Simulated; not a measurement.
# The 1T-SbSI bilayer (AA) between two gates, part 4 of 4

How does the 1T-SbSI bilayer (AA) take up charge from its gate?

Plane-wave DFT, PBE-D3(BJ), built-in PAW (the session's first sound run).

So far. Step 9 (Gated layer, added electrons -6×10¹³ per cm²): Against the uncharged case this takes -2.45 V.

## (12) Relaxing the charged layer, added electrons 6×10¹³ per cm²

File input.yaml:

```yaml
crystal:
  lattice:
    - [4.0236632984, 0.0, 0.0]
    - [-2.0118316492, 3.4845946327, 0.0]
    - [0.0, 0.0, 48.8460437879]
  atoms:
    - { symbol: I, position: [0.6666666667, 0.3333333333, 0.3981898736] }
    - { symbol: Sb, position: [0.0, 0.0, 0.4421135559] }
    - { symbol: S, position: [0.3333333333, 0.6666666667, 0.4693574387] }
    - { symbol: I, position: [0.6666666667, 0.3333333333, 0.5306665447] }
    - { symbol: Sb, position: [0.0, 0.0, 0.5745723663] }
    - { symbol: S, position: [0.3333333333, 0.6666666667, 0.6018101264] }
  periodic: [true, true, false]
  symmetry: { detect: true }
total_charge: -0.084126
kpoints:
  mp_grid: { grid: [18, 18, 1] }
hamiltonian:
  xc: pbe
  dispersion: d3bj
scf:
  occupations: { method: fermi_dirac, width: 0.05 }
  convergence: { dr2_threshold: 1.0e-09 }
relax:
  f_tol: 0.003
  max_steps: 50
  constraints: [{ site: 3, fix: z }]
external_charges:
  - { charge: 0, barrier: 10, axis: 3, height: 31.896, sigma: 0.25 }
  - { charge: 0.042063, axis: 3, height: 33.396, sigma: 0.33 }
  - { charge: 0, barrier: 10, axis: 3, height: 16.95, sigma: 0.25 }
  - { charge: 0.042063, axis: 3, height: 15.45, sigma: 0.33 }
output:
  write_potential: true
  write_density: true
  volumetric_format: npy
```

Launch:

```sh
$ dft run input.yaml --threads 4 --pin off --max-ram 12288MiB --backend cpu --events-out ev --progress --plain --runs-dir out
```

Numbers of over 12 decimals in the logs are rounded to 6 here.

The log of the run:

```text
[...]
Crystal: 6 atoms, lattice volume = 684.862 Å³
Basis set: ecut = 420 eV, 13447 PW (Γ), exchange–correlation on 54×54×720 points (8 copies of the dense FFT grid, shifted against one another)
Bands: 46, of which v1, the nominal top of the filled ones, is band 38 counted from 1 (37 counted from 0)
Symmetry: 6 space group operations
[...]
k-points: 37 of 324 (time reversal used)
[...]
SCF iter   1: F=—  HF=-29803.383141 eV  |F-HF|=—  |Δ(HF+E_count)|=         —  Δρ=1.54e-2  dr2=4.19e0  ethr=3.10e-3  ⟨swp⟩=21.6  Hψ=12898  notcnv=0
[...]
SCF iter  14: F=-29802.447918 eV  HF=-29802.447918 eV  |F-HF|=1.56e-9  |Δ(HF+E_count)|=   1.58e-9  Δρ=9.12e-8  dr2=1.48e-10  ethr=1.31e-12  ⟨swp⟩=9.8  Hψ=11799  notcnv=0
SCF 1 converged in 14 iterations: F = -29802.447918 eV  dr2 = 1.48e-10
[...]
relax step   1: F+E_penalty+E_count = -29802.44791778 eV  Δ(F+E_penalty+E_count) = +0.000e0 eV  max|allowed force component| = 1.765e-1 eV/Å  Δτ_max = 0.0000 Å  (14 SCF iters, accepted)
[...]
SCF iter  11: F=-29802.463617 eV  HF=-29802.463617 eV  |F-HF|=7.67e-9  |Δ(HF+E_count)|=   2.86e-8  Δρ=2.99e-7  dr2=6.95e-10  ethr=1.31e-12  ⟨swp⟩=10.5  Hψ=15135  notcnv=0
SCF 2 converged in 11 iterations: F = -29802.463617 eV  dr2 = 6.95e-10
relax step   2: F+E_penalty+E_count = -29802.46361743 eV  Δ(F+E_penalty+E_count) = -1.570e-2 eV  max|allowed force component| = 3.217e-1 eV/Å  Δτ_max = 0.1927 Å  (11 SCF iters, accepted)
SCF iter   1: F=—  HF=-29802.474681 eV  |F-HF|=—  |Δ(HF+E_count)|=         —  Δρ=5.17e-4  dr2=4.86e-3  ethr=3.79e-5  ⟨swp⟩=4.9  Hψ=4106  notcnv=0  defer=48
[...]
SCF iter  10: F=-29802.473965 eV  HF=-29802.473965 eV  |F-HF|=2.45e-9  |Δ(HF+E_count)|=   7.18e-9  Δρ=1.13e-7  dr2=1.75e-10  ethr=1.31e-12  ⟨swp⟩=12.9  Hψ=13269  notcnv=0
SCF 3 converged in 10 iterations: F = -29802.473965 eV  dr2 = 1.75e-10
relax step   3: F+E_penalty+E_count = -29802.47396518 eV  Δ(F+E_penalty+E_count) = -1.035e-2 eV  max|allowed force component| = 1.133e-1 eV/Å  Δτ_max = 0.0444 Å  (10 SCF iters, accepted)
[...]
relax step   4: F+E_penalty+E_count = -29802.47610493 eV  Δ(F+E_penalty+E_count) = -2.140e-3 eV  max|allowed force component| = 1.186e-2 eV/Å  Δτ_max = 0.0538 Å  (10 SCF iters, accepted)
SCF iter   1: F=—  HF=-29802.476161 eV  |F-HF|=—  |Δ(HF+E_count)|=         —  Δρ=1.03e-4  dr2=1.63e-4  ethr=1.33e-6  ⟨swp⟩=3.8  Hψ=4199  notcnv=0  defer=46
[...]
SCF iter   9: F=-29802.476138 eV  HF=-29802.476138 eV  |F-HF|=1.17e-9  |Δ(HF+E_count)|=   5.99e-9  Δρ=1.35e-7  dr2=6.53e-10  ethr=1.31e-12  ⟨swp⟩=11.3  Hψ=14234  notcnv=0
SCF 5 converged in 9 iterations: F = -29802.476138 eV  dr2 = 6.53e-10
relax step   5: F+E_penalty+E_count = -29802.47613842 eV  Δ(F+E_penalty+E_count) = -3.349e-5 eV  max|allowed force component| = 1.915e-3 eV/Å  Δτ_max = 0.0074 Å  (9 SCF iters, accepted)
[...]
SCF converged after 9 iterations
Free energy (F): -29802.476138 eV
[...]
Internal energy: -29802.467177 eV  (E = F + TS)
E sigma→0 (E₀):  -29802.471658 eV
Entropy (-TS):   -0.008961 eV (-1.494 meV/atom)
Fermi energy:    -2.279393 eV
[...]
--- Forces (eV/Å), atoms and charges each counted from 1 ---
  atom   1  I      0.00000000     0.00000000    -0.00079966
  atom   2  Sb     0.00000000     0.00000000     0.00191471
  atom   3  S     -0.00000000    -0.00000000    -0.00091527
  atom   4  I      0.00000000     0.00000000     0.01216336
  atom   5  Sb     0.00000000     0.00000000     0.00020746
  atom   6  S      0.00000000    -0.00000000    -0.00066297
  external charge   1     0.00000000     0.00000000     0.11357283
  external charge   2     0.00000000     0.00000000    -0.01141290
  external charge   3     0.00000000     0.00000000    -0.12548078
  external charge   4     0.00000000     0.00000000     0.01141220
  max |Σ_I F_I| component, the external charges' with the atoms': 1.03e-6 eV/Å
--- Band table (eV; the first three rows and the last of 37) ---
  k-point 0: bands = [... 34 lower, -4.6289, -4.5512, -4.5512, -4.2089, -2.3967, -2.1004, -1.7388, -1.7388, ... 4 higher]
  k-point 1: bands = [... 34 lower, -4.6419, -4.5605, -4.4904, -4.0810, -2.3102, -2.1057, -1.6841, -1.6368, ... 4 higher]
  k-point 2: bands = [... 34 lower, -4.6880, -4.5884, -4.1850, -3.9662, -2.2426, -2.0437, -1.5346, -1.5276, ... 4 higher]
  k-point 36: bands = [... 34 lower, -5.3995, -5.3476, -4.6941, -4.1274, -1.0459, -0.9610, -0.3982, -0.3830, ... 4 higher]
--- Relaxed structure (5 steps of the walk, 5 accepted, 0 SCFs on fresh bases) ---
  F+E_penalty+E_count = -29802.47613842 eV   max|allowed force component| = 1.915e-3 eV/Å
  cell:  # Å, volume = 684.8623 Å³
    - [4.023663, 0.0, 0.0]
    - [-2.011832, 3.484595, 0.0]
    - [0.0, 0.0, 48.8460437879]
  atoms:
    - { symbol: I, position: [0.666667, 0.333333, 0.402828] }
    - { symbol: Sb, position: [2.1656130594010267e-18, 0, 0.446484] }
    - { symbol: S, position: [0.333333, 0.666667, 0.473388] }
    - { symbol: I, position: [0.666667, 0.333333, 0.530667] }
    - { symbol: Sb, position: [-2.282355366132168e-18, 0, 0.573992] }
    - { symbol: S, position: [0.333333, 0.666667, 0.601112] }
```

Run time: 2.7 min. Hardware: 4 threads of Arm Neoverse V2, shared host; peak memory 1.6 GiB.

Step by step:

| step | energy less that of the first step (eV) | largest force component (eV/Å) |
| --- | --- | --- |
| 1 | 0.0000 | 0.1765 |
| 2 | -0.0157 | 0.3217 |
| 3 | -0.0260 | 0.1133 |
| 4 | -0.0282 | 0.0119 |
| 5 | -0.0282 | 0.0019 |

The run keeps the 6 symmetry operations that it works with, so distortions that break them were not tested.

The atoms that moved most (Å):

| atom | dx | dy | dz | length |
| --- | --- | --- | --- | --- |
| I1 | 0.000 | 0.000 | 0.227 | 0.227 |
| Sb2 | 0.000 | 0.000 | 0.213 | 0.213 |
| S3 | 0.000 | 0.000 | 0.197 | 0.197 |
| S6 | 0.000 | 0.000 | -0.034 | 0.034 |
| Sb5 | 0.000 | 0.000 | -0.028 | 0.028 |

Final coordinates:

```cif
data_structure
_symmetry_space_group_name_H-M 'P 1'
_symmetry_Int_Tables_number 1
_cell_length_a 4.0237
_cell_length_b 4.0237
_cell_length_c 48.8460
_cell_angle_alpha 90.000
_cell_angle_beta 90.000
_cell_angle_gamma 120.000
_cell_volume 684.86
loop_
_atom_site_label
_atom_site_type_symbol
_atom_site_fract_x
_atom_site_fract_y
_atom_site_fract_z
_atom_site_occupancy
I1 I 0.66667 0.33333 0.40283 1
Sb2 Sb 0.00000 0.00000 0.44648 1
S3 S 0.33333 0.66667 0.47339 1
I4 I 0.66667 0.33333 0.53067 1
Sb5 Sb 0.00000 0.00000 0.57399 1
S6 S 0.33333 0.66667 0.60111 1
```

This step gave:

* energy at zero smearing: -29802.4717 eV
* potential beyond the upper barrier and gate, less the barrier, from the Fermi level: 2.532 eV

The relaxation took 5 steps and lowered the energy by 0.028 eV; the largest force on the free atoms ends at 0.0019 eV/Å.

## (13) A changed input: scf.occupations.width = 0.1

A run with a changed input: it repeats the earlier run at 0.5 × 10¹³ added electrons per cm² with scf.occupations.width from 0.02585 to 0.1.

input.yaml, the sections that differ from step 12:

```yaml
total_charge: -0.00701
kpoints:
  mp_grid: { grid: [42, 42, 1] }
  band_path:
    path: [[0, 0, 0], [0.5, 0, 0], [0.33333333, 0.33333333, 0], [0, 0, 0]]
    npoints: 16
scf:
  occupations: { method: fermi_dirac, width: 0.1 }
  convergence: { dr2_threshold: 1.0e-10 }
output:
  forces: true
  eigenvalues: true
  write_potential: true
  write_density: true
  volumetric_format: npy
external_charges:
  - { charge: 0, barrier: 10, axis: 3, height: 31.896, sigma: 0.25 }
  - { charge: 0.003505, axis: 3, height: 33.396, sigma: 0.33 }
  - { charge: 0, barrier: 10, axis: 3, height: 16.95, sigma: 0.25 }
  - { charge: 0.003505, axis: 3, height: 15.45, sigma: 0.33 }
# crystal, hamiltonian: as in step 12
# relax: removed
```

The log of the run:

```text
[...]
Crystal: 6 atoms, lattice volume = 684.862 Å³
Basis set: ecut = 420 eV, 13447 PW (Γ), exchange–correlation on 54×54×720 points (8 copies of the dense FFT grid, shifted against one another)
Bands: 46, of which v1, the nominal top of the filled ones, is band 38 counted from 1 (37 counted from 0)
Symmetry: 6 space group operations
[...]
k-points: 169 of 1764 (time reversal used)
[...]
SCF iter   1: F=—  HF=-29803.160605 eV  |F-HF|=—  |Δ(HF+E_count)|=         —  Δρ=1.56e-2  dr2=4.28e0  ethr=3.10e-3  ⟨swp⟩=20.4  Hψ=57530  notcnv=0
[...]
SCF iter  17: F=-29802.208083 eV  HF=-29802.208083 eV  |F-HF|=8.77e-10  |Δ(HF+E_count)|=   1.94e-9  Δρ=5.32e-8  dr2=9.05e-11  ethr=1.00e-12  ⟨swp⟩=9.2  Hψ=48061  notcnv=0
SCF 1 converged in 17 iterations: F = -29802.208083 eV  dr2 = 9.05e-11
[...]
SCF converged after 17 iterations
Free energy (F): -29802.208083 eV
[...]
Internal energy: -29802.204314 eV  (E = F + TS)
E sigma→0 (E₀):  -29802.206198 eV
Entropy (-TS):   -0.003769 eV (-0.628 meV/atom)
Fermi energy:    -4.178542 eV
[...]
--- Forces (eV/Å), atoms and charges each counted from 1 ---
  atom   1  I      0.00000000     0.00000000     0.20181077
  atom   2  Sb    -0.00000000     0.00000000     0.01699277
  atom   3  S      0.00000000    -0.00000000    -0.00705248
  atom   4  I     -0.00000000     0.00000000     0.00843016
  atom   5  Sb     0.00000000     0.00000000    -0.02673212
  atom   6  S     -0.00000000    -0.00000000    -0.08766491
  external charge   1     0.00000000     0.00000000     0.10955579
  external charge   2     0.00000000     0.00000000    -0.00007900
  external charge   3     0.00000000     0.00000000    -0.21534127
  external charge   4     0.00000000     0.00000000     0.00007873
  max |Σ_I F_I| component, the external charges' with the atoms': 1.56e-6 eV/Å
--- Band table (eV; the first three rows and the last of 169) ---
  k-point 0: bands = [... 34 lower, -6.1524, -5.9083, -5.9083, -5.7665, -3.9532, -3.5508, -3.2913, -3.2913, ... 4 higher]
  k-point 1: bands = [... 34 lower, -6.1481, -5.9207, -5.9104, -5.7340, -3.9316, -3.5520, -3.2812, -3.2723, ... 4 higher]
  k-point 2: bands = [... 34 lower, -6.1622, -5.9167, -5.9072, -5.6612, -3.8800, -3.5470, -3.2514, -3.2321, ... 4 higher]
  k-point 168: bands = [... 34 lower, -6.9093, -6.8731, -6.1746, -5.6703, -2.5776, -2.4914, -1.9508, -1.9361, ... 4 higher]
```

Run time: 4.7 min. Hardware: 4 threads; peak memory 3.5 GiB.

This step gave:

```yaml
energy_at_zero_smearing: -29802.2062 eV
potential_beyond_the_upper_barrier_and_gate_less_the_barrier_from_the_fermi_level: 4.578 eV
```

Electronic bands along the path, in eV, zero at the Fermi level:

| point | band 35 | band 36 | band 37 | band 38 | band 39 | band 40 | band 41 | band 42 |
| --- | --- | --- | --- | --- | --- | --- | --- | --- |
| Γ | -1.97 | -1.73 | -1.73 | -1.59 | 0.23 | 0.63 | 0.89 | 0.89 |
| halfway | -2.25 | -1.97 | -1.75 | -1.34 | 0.52 | 0.99 | 1.60 | 1.84 |
| M | -2.54 | -2.48 | -2.23 | -1.94 | 0.57 | 1.05 | 1.92 | 1.93 |
| halfway | -2.85 | -2.68 | -1.85 | -1.64 | 1.29 | 1.49 | 1.90 | 1.97 |
| K | -2.73 | -2.69 | -2.00 | -1.49 | 1.60 | 1.69 | 2.23 | 2.24 |
| halfway | -2.47 | -2.32 | -1.46 | -1.20 | 0.93 | 1.21 | 1.56 | 1.72 |
| Γ | -1.97 | -1.73 | -1.73 | -1.59 | 0.23 | 0.63 | 0.89 | 0.89 |

Force by atom:

| atom | x (eV/Å) | y (eV/Å) | z (eV/Å) | size |
| --- | --- | --- | --- | --- |
| I1 | 0.000 | 0.000 | 0.202 | 0.202 |
| Sb2 | 0.000 | 0.000 | 0.017 | 0.017 |
| S3 | 0.000 | 0.000 | -0.007 | 0.007 |
| I4 | 0.000 | 0.000 | 0.008 | 0.008 |
| Sb5 | 0.000 | 0.000 | -0.027 | 0.027 |
| S6 | 0.000 | 0.000 | -0.088 | 0.088 |

| quantity | this run | earlier run | difference |
| --- | --- | --- | --- |
| potential beyond the upper barrier and gate, less the barrier, from the Fermi level (eV) | 4.578 | 4.323 | 0.25 |

It moves by +0.254 eV.

On this path the gap is indirect, 1.36 eV, with the valence top between K and Γ and the conduction bottom at Γ. The least direct gap is 1.59 eV.

## (14) A changed input

This step: plane-wave DFT, PBE-D3(BJ), built-in PAW, but for the change named below.

Another changed input: it repeats the earlier run at 0.5 × 10¹³ added electrons per cm² with hamiltonian.xc from pbe to r2scan and scf.mixing.preconditioner to none.

input.yaml, as its differences from that of step 13:

```diff
@@ -21,7 +21,8 @@
 hamiltonian:
-  xc: pbe
+  xc: r2scan
   dispersion: d3bj
 scf:
-  occupations: { method: fermi_dirac, width: 0.1 }
+  occupations: { method: fermi_dirac, width: 0.02585 }
   convergence: { dr2_threshold: 1.0e-10 }
+  mixing: { preconditioner: none }
 output:
```

The log of the run:

```text
Warning: the engine holds no damping parameters fitted to this dispersion correction and functional, so the run takes those fitted to r2scan beside the three-body term, which d3bj leaves out (hamiltonian.dispersion, under Limitations)
[...]
Crystal: 6 atoms, lattice volume = 684.862 Å³
Basis set: ecut = 500 eV, 17501 PW (Γ), exchange–correlation on 120×120×1440 points (64 copies of the dense FFT grid, shifted against one another)
Bands: 46, of which v1, the nominal top of the filled ones, is band 38 counted from 1 (37 counted from 0)
Symmetry: 6 space group operations
[...]
k-points: 169 of 1764 (time reversal used)
[...]
SCF iter   1: F=—  HF=-29868.218361 eV  |F-HF|=—  |Δ(HF+E_count)|=         —  Δρ=2.25e-3  dr2=8.38e-2  dr2_τ=1.26e-2  ethr=1.77e-3  ⟨swp⟩=23.0  Hψ=64518  notcnv=0
[...]
SCF iter  13: F=-29868.244764 eV  HF=-29868.244764 eV  |F-HF|=2.87e-10  |Δ(HF+E_count)|=   1.21e-9  Δρ=6.99e-8  dr2=5.64e-11  dr2_τ=1.72e-12  ethr=1.00e-12  ⟨swp⟩=21.8  Hψ=70303  notcnv=0
SCF 1 converged in 13 iterations: F = -29868.244764 eV  dr2 = 5.64e-11
[...]
SCF converged after 13 iterations
Free energy (F): -29868.244764 eV
[...]
Internal energy: -29868.244157 eV  (E = F + TS)
E sigma→0 (E₀):  -29868.244461 eV
Entropy (-TS):   -0.000607 eV (-0.101 meV/atom)
Fermi energy:    -3.900441 eV
[...]
--- Forces (eV/Å), atoms and charges each counted from 1 ---
  atom   1  I      0.00000000     0.00000000     0.19841680
  atom   2  Sb     0.00000000     0.00000000     0.05138376
  atom   3  S      0.00000000    -0.00000000    -0.11824181
  atom   4  I      0.00000000     0.00000000     0.07533505
  atom   5  Sb     0.00000000     0.00000000     0.04608268
  atom   6  S     -0.00000000    -0.00000000    -0.15144661
  external charge   1     0.00000000     0.00000000     0.10302631
  external charge   2     0.00000000     0.00000000    -0.00007905
  external charge   3     0.00000000     0.00000000    -0.20457015
  external charge   4     0.00000000     0.00000000     0.00007883
  max |Σ_I F_I| component, the external charges' with the atoms': 1.42e-5 eV/Å
--- Band table (eV; the first three rows and the last of 169) ---
  k-point 0: bands = [... 34 lower, -6.4186, -6.2535, -6.2535, -5.9430, -3.8945, -3.5509, -3.3511, -3.3511, ... 4 higher]
  k-point 1: bands = [... 34 lower, -6.4119, -6.2557, -6.2480, -5.9157, -3.8790, -3.5599, -3.3405, -3.3231, ... 4 higher]
  k-point 2: bands = [... 34 lower, -6.4538, -6.2623, -6.1896, -5.8487, -3.8455, -3.5651, -3.3095, -3.2705, ... 4 higher]
  k-point 168: bands = [... 34 lower, -7.2747, -7.2334, -6.3839, -5.8988, -2.5360, -2.4490, -1.9201, -1.8996, ... 4 higher]
```

Run time: 7.9 min. Hardware: 4 threads; peak memory 5.6 GiB; 32 min of CPU time.

Numbers from this step:

```
energy at zero smearing                                                             : -29868.2445 eV
potential beyond the upper barrier and gate, less the barrier, from the Fermi level : 4.243 eV
```

The electronic bands at the labelled points (eV, zero at the Fermi level):

| point | band 35 | band 36 | band 37 | band 38 | band 39 | band 40 | band 41 | band 42 |
| --- | --- | --- | --- | --- | --- | --- | --- | --- |
| Γ | -2.52 | -2.35 | -2.35 | -2.04 | 0.01 | 0.35 | 0.55 | 0.55 |
| halfway | -2.83 | -2.60 | -2.22 | -1.83 | 0.25 | 0.69 | 1.29 | 1.58 |
| M | -3.13 | -2.99 | -2.87 | -2.48 | 0.30 | 0.75 | 1.65 | 1.69 |
| halfway | -3.49 | -3.31 | -2.35 | -2.18 | 1.03 | 1.21 | 1.63 | 1.73 |
| K | -3.37 | -3.33 | -2.48 | -2.00 | 1.36 | 1.45 | 1.98 | 2.00 |
| halfway | -3.08 | -2.94 | -1.93 | -1.72 | 0.65 | 0.89 | 1.32 | 1.46 |
| Γ | -2.52 | -2.35 | -2.35 | -2.04 | 0.01 | 0.35 | 0.55 | 0.55 |

Force by atom:

| atom | x (eV/Å) | y (eV/Å) | z (eV/Å) | size |
| --- | --- | --- | --- | --- |
| I1 | 0.000 | 0.000 | 0.198 | 0.198 |
| Sb2 | 0.000 | 0.000 | 0.051 | 0.051 |
| S3 | 0.000 | 0.000 | -0.118 | 0.118 |
| I4 | 0.000 | 0.000 | 0.075 | 0.075 |
| Sb5 | 0.000 | 0.000 | 0.046 | 0.046 |
| S6 | 0.000 | 0.000 | -0.151 | 0.151 |

| quantity | this run | earlier run | difference |
| --- | --- | --- | --- |
| potential beyond the upper barrier and gate, less the barrier, from the Fermi level (eV) | 4.243 | 4.323 | -0.081 |

It moves by -0.0809 eV.

No band crosses the Fermi level on this path.

## (15) What came out

| Property | Result |
| --- | --- |
| gap with uncharged gates | 1.32 eV |
| gate voltage at 6×10¹³ holes per cm² | -2.45 V |
| gate voltage at 6×10¹³ electrons per cm² | +2.51 V |
| total capacitance near 4×10¹³ holes per cm² | 5.46 µF/cm² |

What this shows: Putting 6×10¹³ holes per cm² on the layer takes -2.45 V on the gates; how far the Fermi level moves against the bands is taken for single layers without spin and with an even electron count alone. Between the first holes and the first electrons the voltage runs over 1.59 V: the drop across the plates for that charge, plus the way of the Fermi level through the region of the 1.32 eV gap. The zero of the voltage lies where the smearing puts the uncharged Fermi level. Plates 4 Å apart on both sides would give 4.43 µF/cm² in vacuum; the computed total runs from 1.00 to 5.46 µF/cm². A value over that of the plates means that the screening charge has its centre outside the outer atoms; a low density of states works the other way. Few carriers sample few k-points, so the slopes at the lowest densities depend on the mesh and on the temperature. The gates are charged sheets behind model barriers, not atoms. Spin-orbit coupling is left out, which matters for the bands of elements this heavy.

[Logs are printed without paths, hosts, clocks, repeated set-up lines and the standing remarks that a program may print on its own settings, such as how far it seeks lower states.]

[Hosts, paths, dates, database ids (printed as entryN), source tags and the programs' standing remarks are cut or masked in the printed files.]

[Maps of the electrostatic potential energy from the program leave out the sawtooth potential of an applied field or a dipole correction, so their vacuum need not be flat; planar profiles and work functions include it.]
